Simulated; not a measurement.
## linear Sc chain: one bond drawn out

Wanted: the passage from contact to tunnelling in a linear Sc chain.

Calculated with an electronic-structure code; DFT revPBE, plane waves, PAW; relaxation of a chain's period, in the first sound run; inputs show where later runs differ.

This is a report of a sequence of runs, with most program output left out.

### 1. Set-up

The cell holds 1 atom: 1 Sc. Its edges and angles: a = 7.500 Å, b = 7.500 Å, c = 3.162 Å, α = 90.0°, β = 90.0°, γ = 90.0°. Vacuum lies along a and b. The structure's axis is c.

### 2. Relaxation of atoms and period

Band widths follow the bond lengths, so the chain is relaxed first. The atoms and the third cell vector are free; the box across stays fixed as vacuum. Moments are seeded so that a magnetic state can form if it lies lower. A Fermi-Dirac smearing is set since the result may be a metal. The pressure printed is a third of the stress's trace over the whole box, vacuum included; only the stress along the axis is relaxed.

Contents of input.yaml:

```yaml
crystal:
  lattice:
    - [7.5, 0.0, 0.0]
    - [0.0, 7.5, 0.0]
    - [0.0, 0.0, 3.162]
  atoms:
    - { symbol: Sc, position: [0.5, 0.5, 0.0], spin: 1.0 }
magnetization:
  spin_polarized: true
kpoints:
  mp_grid: { grid: [1, 1, 26] }
scf:
  occupations: { method: fermi_dirac, width: 0.05 }
hamiltonian:
  xc: revpbe
relax:
  cell: { fix: [a, b, alpha, beta, gamma] }
  max_steps: 60
```

The run is started by

```console
dft run input.yaml --threads 4 --pin off --max-ram 8192MiB --backend cpu --events-out ev --progress --plain --runs-dir out
```

The job ended after 2.5 s (4 threads of AMD EPYC 9R45, shared host; peak memory 0.52 GiB).

Relaxation path:

```
step  energy less that of the first step (eV)  largest force component (eV/Å)  pressure (GPa)  volume (Å³)
   1                                   0.0000                          0.0000           -0.57       177.86
   2                                  -0.0179                          0.0000           -0.48       174.77
   3                                  -0.0342                          0.0000           -0.17       166.07
   4                                  -0.0352                          0.0000           -0.23       167.76
  5*                                  -0.0349                          0.0000           -0.23       167.76
```

Relaxation steps marked * repeat the geometry before them on a plane-wave basis chosen anew for their cell, so energy and pressure can jump there.

```
cell as run  before  after  change
      c (Å)   3.162  2.982  -5.7 %
```

The relaxed structure:

```xyz
1
Lattice="7.5000 0.0000 0.0000 0.0000 7.5000 0.0000 0.0000 0.0000 2.9824" Properties=species:S:1:pos:R:3
Sc    3.7500    3.7500    0.0000
```

Numbers from this step:

```
energy at zero smearing    : -2136.2168 eV
total moment               : 1.731 μB
absolute moment            : 1.731 μB
cell length along the wire : 2.982 Å
```

Site moment by atom:

```
atom  site moment (μB)
 Sc1              1.06
```

The cell's length comes to 2.982 Å with an absolute moment of 1.73 μB a cell.

### 3. The wire at its relaxed period

This step: DFT revPBE, plane waves, PAW; channels and complex bands of a perfect chain.

At the relaxed period the Bloch states of the perfect chain are found at each energy: those that move forward count the open channels, and those that decay describe how a disturbance dies away inside the wire itself. An energy step of 0.035 eV is under the 0.039 eV that the program asks for its thermal average at 300 K.

input.yaml, the sections that differ from step 2:

```yaml
crystal:
  lattice:
    - [7.5, 0.0, 0.0]
    - [0.0, 7.5, 0.0]
    - [0.0, 0.0, 2.9824077188]
  atoms:
    - { symbol: Sc, position: [0.5, 0.5, 0.0], spin: 1.06 }
kpoints:
  mp_grid: { grid: [1, 1, 27] }
output:
  transmission:
    e_range: [-2, 2]
    de: 0.035
    kmesh: [1, 1]
    reduced_basis: true
    leads: [[0, 0]]
# magnetization, scf, hamiltonian: as in step 2
# relax: removed
```

Elapsed: 5.7 s, on 4 threads; peak memory 0.51 GiB; 20 s of CPU time.

Numbers from this step:

* energy at zero smearing: -2136.2198 eV
* total moment: 1.742 μB
* absolute moment: 1.742 μB
* channels at the energy nearest the Fermi level, spin up: 4
* channels at the energy nearest the Fermi level, spin down: 1
* conductance of the lead as this run defines it: 2.653 G₀
* band gap: 0 eV

Table of open channels of the lead by energy, zero at the Fermi level:

```
energy (eV)  spin up  spin down
     -2.000        1          0
     -1.790        1          1
     -1.615        1          1
     -1.405        1          1
     -1.195        1          1
     -0.985        1          1
     -0.810        3          1
     -0.600        3          1
     -0.390        4          1
     -0.215        4          1
     -0.005        4          1
      0.205        6          1
      0.415        6          2
      0.590        6          4
      0.800        4          6
      1.010        2          6
      1.185        2          6
      1.395        0          6
      1.605        0          2
      1.815        2          1
```

Spin up; the slowest values at each energy, most degenerate partners merged, listed up to 1.5 1/Å. The Im kz of the slowest decaying states by energy, zero at the Fermi level:

```
energy (eV)  decay 1 (Å⁻¹)  decay 2 (Å⁻¹)  decay 3 (Å⁻¹)  decay 4 (Å⁻¹)
     -2.000          0.597          0.633          0.922          0.993
     -1.790          0.542          0.590          0.883          0.954
     -1.615          0.490          0.551          0.847          0.919
     -1.405          0.416          0.501          0.801          0.875
     -1.195          0.321          0.444          0.750          0.826
     -0.985          0.172          0.377          0.693          0.772
     -0.810          0.311          0.639          0.722          0.897
     -0.600          0.202          0.563          0.653          0.865
     -0.390          0.469          0.570          0.832           1.00
     -0.215          0.363          0.485          0.804          0.977
     -0.005          0.125          0.342          0.769          0.946
      0.205          0.733          0.914           1.11           1.23
      0.415          0.696          0.880           1.07           1.21
      0.590          0.666          0.851           1.04           1.19
      0.800         0.0979          0.629          0.814           1.01
      1.010          0.182          0.217          0.291          0.595
      1.185          0.205          0.358          0.396          0.570
      1.395         0.0815          0.196          0.460          0.483
      1.605          0.135          0.158          0.532          0.536
      1.815          0.203          0.533          0.588          0.601
```

Spin down; the slowest values at each energy, most degenerate partners merged, listed up to 1.5 1/Å. Table of Im kz of the slowest decaying states by energy, zero at the Fermi level:

```
energy (eV)  decay 1 (Å⁻¹)  decay 2 (Å⁻¹)  decay 3 (Å⁻¹)  decay 4 (Å⁻¹)
     -2.000         0.0779          0.749          0.873           1.02
     -1.790          0.715          0.842          0.989           1.07
     -1.615          0.685          0.814          0.961           1.04
     -1.405          0.648          0.778          0.924           1.00
     -1.195          0.609          0.740          0.886          0.962
     -0.985          0.567          0.699          0.845          0.920
     -0.810          0.529          0.661          0.808          0.883
     -0.600          0.480          0.610          0.759          0.834
     -0.390          0.426          0.553          0.705          0.781
     -0.215          0.374          0.498          0.655          0.730
     -0.005          0.299          0.418          0.585          0.661
      0.205          0.196          0.310          0.499          0.579
      0.415          0.106          0.386          0.472          0.725
      0.590          0.237          0.348          0.687          0.896
      0.800          0.636          0.861           1.08           1.19
      1.010          0.578          0.825           1.04           1.17
      1.185          0.518          0.793           1.01           1.15
      1.395          0.403          0.753          0.972           1.13
      1.605          0.234          0.270          0.337          0.711
      1.815         0.0750          0.367          0.386          0.415
```

By hand: the program gives 3.6547 × 10^14 S/m² over the cell's cross-section of 56.25 Å² = 5.625 × 10^-19 m², so one cell conducts 2.056 × 10^-4 S. Divided by G0 = 2e²/h = 7.748 × 10^-5 S this is 2.65 G0, a resistance of 4.86 kΩ.

At the computed energy nearest the Fermi level there are 4 spin-up and 1 spin-down channels, and the thermal average gives 2.65 G₀.

### 4. The open system, stretch of the bond -0.2 Å

This step: DFT revPBE, plane waves, PAW; transmission of a junction in a chain.

System of this step: linear Sc chain. The cell holds 12 atoms: 12 Sc. Its edges and angles: a = 7.500 Å, b = 7.500 Å, c = 35.589 Å, α = 90.0°, β = 90.0°, γ = 90.0°. Vacuum lies along a and b. The structure's axis is c.

The cell is now read as a scatterer between two semi-infinite leads, named by two sites one period apart. The scattering states in its self-consistent potential are matched to the leads' states at each energy. One point across is taken, as for a wire in vacuum.

Contents of input.yaml:

```yaml
crystal:
  lattice:
    - [7.5, 0.0, 0.0]
    - [0.0, 7.5, 0.0]
    - [0.0, 0.0, 35.5888926251]
  atoms:
    - { symbol: Sc, position: [0.5, 0.5, 0.0], spin: 1.06 }
    - { symbol: Sc, position: [0.5, 0.5, 0.083801644], spin: 1.06 }
    - { symbol: Sc, position: [0.5, 0.5, 0.167603288], spin: 1.06 }
    - { symbol: Sc, position: [0.5, 0.5, 0.251404933], spin: 1.06 }
    - { symbol: Sc, position: [0.5, 0.5, 0.335206577], spin: 1.06 }
    - { symbol: Sc, position: [0.5, 0.5, 0.419008221], spin: 1.06 }
    - { symbol: Sc, position: [0.5, 0.5, 0.497190135], spin: 1.06 }
    - { symbol: Sc, position: [0.5, 0.5, 0.580991779], spin: 1.06 }
    - { symbol: Sc, position: [0.5, 0.5, 0.664793423], spin: 1.06 }
    - { symbol: Sc, position: [0.5, 0.5, 0.748595067], spin: 1.06 }
    - { symbol: Sc, position: [0.5, 0.5, 0.832396712], spin: 1.06 }
    - { symbol: Sc, position: [0.5, 0.5, 0.916198356], spin: 1.06 }
magnetization:
  spin_polarized: true
kpoints:
  mp_grid: { grid: [1, 1, 4] }
scf:
  occupations: { method: fermi_dirac, width: 0.05 }
hamiltonian:
  xc: revpbe
output:
  transmission:
    e_range: [-2, 2]
    de: 0.035
    kmesh: [1, 1]
    reduced_basis: true
    leads: [[11, 0]]
  dos: { projected: true, e_range: [-4, 3] }
  write_potential: true
  write_density: true
  volumetric_format: npy
```

Run time: 36 s. Hardware: 4 threads; peak memory 4.1 GiB.

Numbers from this step:

```yaml
energy_at_zero_smearing: -25634.5968 eV
total_moment: 21.07 μB
absolute_moment: 21.07 μB
transmission_at_the_energy_nearest_the_fermi_level_spin_up: 3.454
transmission_at_the_energy_nearest_the_fermi_level_spin_down: 0.9595
step_of_the_lead_s_hamiltonian: 21.3 meV
conductance_of_the_lead_as_this_run_defines_it: 2.637 G₀
conductance_of_the_junction: 2.327 G₀
```

The transmission by energy, zero at the Fermi level:

```
energy (eV)  spin up  spin down
     -2.000    0.989          0
     -1.895    0.991      0.999
     -1.790    0.993      1.000
     -1.685    0.995      0.998
     -1.615    0.995      0.996
     -1.510    0.996      0.989
     -1.405    0.996      0.977
     -1.300    0.996      0.960
     -1.195    0.996      0.947
     -1.090    0.996      0.946
     -0.985    0.997      0.957
     -0.915    0.997      0.967
     -0.810     2.29      0.978
     -0.705     2.70      0.984
     -0.600     2.84      0.982
     -0.495     2.71      0.975
     -0.390     3.23      0.963
     -0.285     3.43      0.952
     -0.215     3.51      0.948
     -0.110     3.52      0.949
     -0.005     3.45      0.959
      0.100     4.35      0.974
      0.205     5.43      0.987
      0.310     5.33      0.997
      0.415     5.39       1.87
      0.485     5.46       3.38
      0.590     5.61       3.75
      0.695     5.33       3.94
      0.800     3.03       5.68
      0.905     2.11       5.88
      0.975     1.88       5.92
      1.010     1.85       5.86
      1.115     1.73       5.61
      1.185     1.64       5.71
      1.290     1.08       5.64
      1.395        0       5.01
      1.500        0       1.82
      1.605        0       1.71
      1.710        0      0.988
      1.815    0.488      0.993
      1.885    0.797      0.987
```

Table of open channels of the lead by energy, zero at the Fermi level:

```
energy (eV)  spin up  spin down
     -2.000        1          0
     -1.895        1          1
     -1.790        1          1
     -1.685        1          1
     -1.615        1          1
     -1.510        1          1
     -1.405        1          1
     -1.300        1          1
     -1.195        1          1
     -1.090        1          1
     -0.985        1          1
     -0.915        1          1
     -0.810        3          1
     -0.705        3          1
     -0.600        3          1
     -0.495        3          1
     -0.390        4          1
     -0.285        4          1
     -0.215        4          1
     -0.110        4          1
     -0.005        4          1
      0.100        5          1
      0.205        6          1
      0.310        6          1
      0.415        6          2
      0.485        6          4
      0.590        6          4
      0.695        6          4
      0.800        4          6
      0.905        3          6
      1.010        2          6
      1.115        2          6
      1.185        2          6
      1.290        2          6
      1.395        0          6
      1.500        0          3
      1.605        0          2
      1.710        0          1
      1.815        2          1
      1.885        2          1
```

Projected DOS an atom over height of the atomic layer and energy from the Fermi level. Layers: Sc Sc Sc Sc Sc Sc Sc Sc Sc Sc Sc Sc (hydrogen named only where alone); broadened by a Gaussian of 0.15 eV, since few k-points sample the long cell.

Ten even steps from '0' (0.00 states/eV) to '9' (4.78 states/eV), each cell a mean:
```
233322333233
666755766666
878877887888
999988999999
999999999999
667666676666
444433444444
333333333333
334333343333
333344333333
111122111111
010111101011
111111111111
111111111111
000000000000
000000000000
000000000000
110000001100
000000000000
000000000000
000000000000
000000000000
```
Columns: height of the atomic layer (Å) from 2.98 to 35.6; rows upwards: energy from the Fermi level (eV) from -3.98 to 1.47.

Site moment by atom:

```
atom  site moment (μB)
 Sc1              1.07
 Sc2              1.07
 Sc3              1.08
 Sc4              1.06
 Sc5              1.08
 Sc6              1.02
 Sc7              1.02
 Sc8              1.08
 Sc9              1.06
Sc10              1.08
Sc11              1.07
Sc12              1.07
```

By hand: the program gives 3.2050 × 10^14 S/m² over the cell's cross-section of 56.25 Å² = 5.625 × 10^-19 m², so one cell conducts 1.803 × 10^-4 S. Divided by G0 = 2e²/h = 7.748 × 10^-5 S this is 2.33 G0, a resistance of 5.55 kΩ.

The conductance is 2.33 G₀, with 4 spin-up and 1 spin-down channels open in the lead. The lead's Hamiltonian steps by 21.3 meV, which the program lets pass, though it counts in the error estimate.

### 5. Transmission, stretch of the bond 0.3 Å

The bond is now opened by 0.3 Å, the other bonds kept.

The cell differs from the one that the last finished run ended in (c 35.589 → 36.089 Å).

input.yaml, the sections that differ from step 4:

```yaml
crystal:
  lattice:
    - [7.5, 0.0, 0.0]
    - [0.0, 7.5, 0.0]
    - [0.0, 0.0, 36.0888926251]
  atoms:
    - { symbol: Sc, position: [0.5, 0.5, 0.0], spin: 1.06 }
    - { symbol: Sc, position: [0.5, 0.5, 0.082640599], spin: 1.06 }
    - { symbol: Sc, position: [0.5, 0.5, 0.165281199], spin: 1.06 }
    - { symbol: Sc, position: [0.5, 0.5, 0.247921798], spin: 1.06 }
    - { symbol: Sc, position: [0.5, 0.5, 0.330562398], spin: 1.06 }
    - { symbol: Sc, position: [0.5, 0.5, 0.413202997], spin: 1.06 }
    - { symbol: Sc, position: [0.5, 0.5, 0.504156404], spin: 1.06 }
    - { symbol: Sc, position: [0.5, 0.5, 0.586797003], spin: 1.06 }
    - { symbol: Sc, position: [0.5, 0.5, 0.669437602], spin: 1.06 }
    - { symbol: Sc, position: [0.5, 0.5, 0.752078202], spin: 1.06 }
    - { symbol: Sc, position: [0.5, 0.5, 0.834718801], spin: 1.06 }
    - { symbol: Sc, position: [0.5, 0.5, 0.917359401], spin: 1.06 }
# magnetization, kpoints, scf, hamiltonian, output: as in step 4
```

Wall time 44 s (4 threads); peak memory 4.2 GiB.

Numbers from this step:

```
energy at zero smearing                                       : -25634.5743 eV
total moment                                                  : 20.82 μB
absolute moment                                               : 20.82 μB
transmission at the energy nearest the Fermi level, spin up   : 3.161
transmission at the energy nearest the Fermi level, spin down : 0.9754
step of the lead's Hamiltonian                                : 24.3 meV
conductance of the lead as this run defines it                : 2.667 G₀
conductance of the junction                                   : 2.195 G₀
```

Table of transmission by energy, zero at the Fermi level:

```
energy (eV)  spin up  spin down
      -2.00    0.962          0
      -1.90    0.967      0.982
      -1.79    0.973      0.999
      -1.69    0.978      0.998
      -1.58    0.981      0.992
      -1.48    0.983      0.980
      -1.37    0.985      0.961
      -1.23    0.986      0.935
      -1.12    0.987      0.931
      -1.02    0.989      0.943
      -0.92    0.991      0.961
      -0.81     1.96      0.974
      -0.70     2.34      0.979
      -0.60     2.71      0.977
      -0.49     2.63      0.969
      -0.39     2.92      0.959
      -0.28     3.11      0.953
      -0.18     3.24      0.955
      -0.07     3.23      0.966
      -0.01     3.16      0.975
       0.07     4.08      0.985
       0.17     4.04      0.995
       0.28     4.79      0.999
       0.38     4.79       1.26
       0.48     4.98       2.84
       0.52     5.03       3.13
       0.59     4.80       3.44
       0.69     3.98       4.78
       0.80     2.32       5.72
       0.91     1.88       5.79
       1.01     1.67       5.38
       1.11     1.50       5.42
       1.22     1.29       4.93
       1.36        0       4.15
       1.47        0       1.91
       1.57        0       1.60
       1.68        0      1.000
       1.78    0.722      0.994
       1.89     1.38      0.978
       1.99     1.61      0.978
```

Projected DOS an atom over height of the atomic layer and energy from the Fermi level. Layers: Sc Sc Sc Sc Sc Sc Sc Sc Sc Sc Sc Sc (hydrogen named only where alone); broadened by a Gaussian of 0.15 eV, since few k-points sample the long cell.

Ten even steps from '0' (0.00 states/eV) to '9' (5.55 states/eV), each cell a mean:
```
322233222322
555566555555
676688667677
888899888888
787788778788
565566556555
333344333333
333333333333
333333333333
232322323233
111100111111
001000010000
111011011111
111111111111
000000000000
000000000000
000000000000
000000000000
000000000000
000000000000
000000000000
000000000000
```
Columns: height of the atomic layer (Å) from 2.98 to 36.1; rows upwards: energy from the Fermi level (eV) from -3.98 to 1.47.

The conductance is 2.20 G₀, with 4 spin-up and 1 spin-down channels open in the lead. The conductance is 0.94 times that of the last run that gave one. The lead's Hamiltonian steps by 24.3 meV, which the program lets pass, though it counts in the error estimate. The largest term of the program's error estimate is 5 %.

[end of part 1 of 3]

[Logs are printed without paths, hosts, clocks, repeated set-up lines and the standing remarks that a program may print on its own settings, such as how far it seeks lower states.]

[Hosts, paths, dates, database ids (printed as entryN), source tags and the programs' standing remarks are cut or masked in the printed files.]
